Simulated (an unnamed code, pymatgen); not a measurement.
# What cell gives these lines?

Radiation: Cu Kα1 X-rays, λ = 1.54056 Å. One phase. It contains Hg, Cu and S.

Simulated with pymatgen: kinematic powder X-ray diffraction, neutral independent atoms without anomalous dispersion, Lorentz-polarisation factor of an unpolarised beam without monochromator; no thermal factor. Listed are lines of intensity 2 or more between 0° and 40°.

2θ in degrees (relative intensity): 16.414 (17), 23.294 (23), 28.630 (100), 33.178 (22), 37.230 (18)

Find the lattice, the cell and the symmetry.

Take 1/d² = (2 sin θ/λ)² for each line. The values are whole multiples N of one number, 0.034345 Å⁻², so the metric is cubic with N = h² + k² + l².

| 2θ (°) | 1/d² (Å⁻²) | N | hkl | a = d√N (Å) |
| --- | --- | --- | --- | --- |
| 16.414 | 0.03434 | 1 | 100 | 5.3960 |
| 23.294 | 0.06869 | 2 | 110 | 5.3959 |
| 28.630 | 0.10304 | 3 | 111 | 5.3960 |
| 33.178 | 0.13738 | 4 | 200 | 5.3959 |
| 37.230 | 0.17173 | 5 | 210 | 5.3959 |

Cell: a = 5.3959 Å; volume 157.1 Å³.

In the true structure no condition holds for general hkl: the lattice is primitive. The space group sets no further condition on zones or rows. Absences alone leave P23, Pm-3, P432, P-43m and Pm-3m; intensities must choose among them.

The lines alone don't give the cell's content. In the model, 1 formula unit of Cu3HgS4 fills the cell, 19.6 Å³ a site, density 5.49 g/cm³.

The structure behind the pattern is Cu3HgS4 in P-43m (no. 215):

| site | atom | x | y | z |
| --- | --- | --- | --- | --- |
| 1a | Hg | 0 | 0 | 0 |
| 3c | Cu | 1/2 | 0 | 1/2 |
| 4e | S | 0.2710 | 0.2710 | 0.2710 |

A made-up structure: cell and coordinates come from a PBE relaxation of a made-up starting structure.

Run times and hardware (Cu3HgS4), all on 4 threads of Arm Neoverse V1, shared host:

| program | run | level | atoms | k-mesh | cutoff | wall time |
| --- | --- | --- | --- | --- | --- | --- |
| pymatgen | X-ray powder pattern | – | – | – | – | 1.4 s |
| unnamed code | cell relaxation | PBE, spin-polarised | 8 | 5×5×5 | 420 eV | 37 s |

[A formula made up here can match a known compound.]
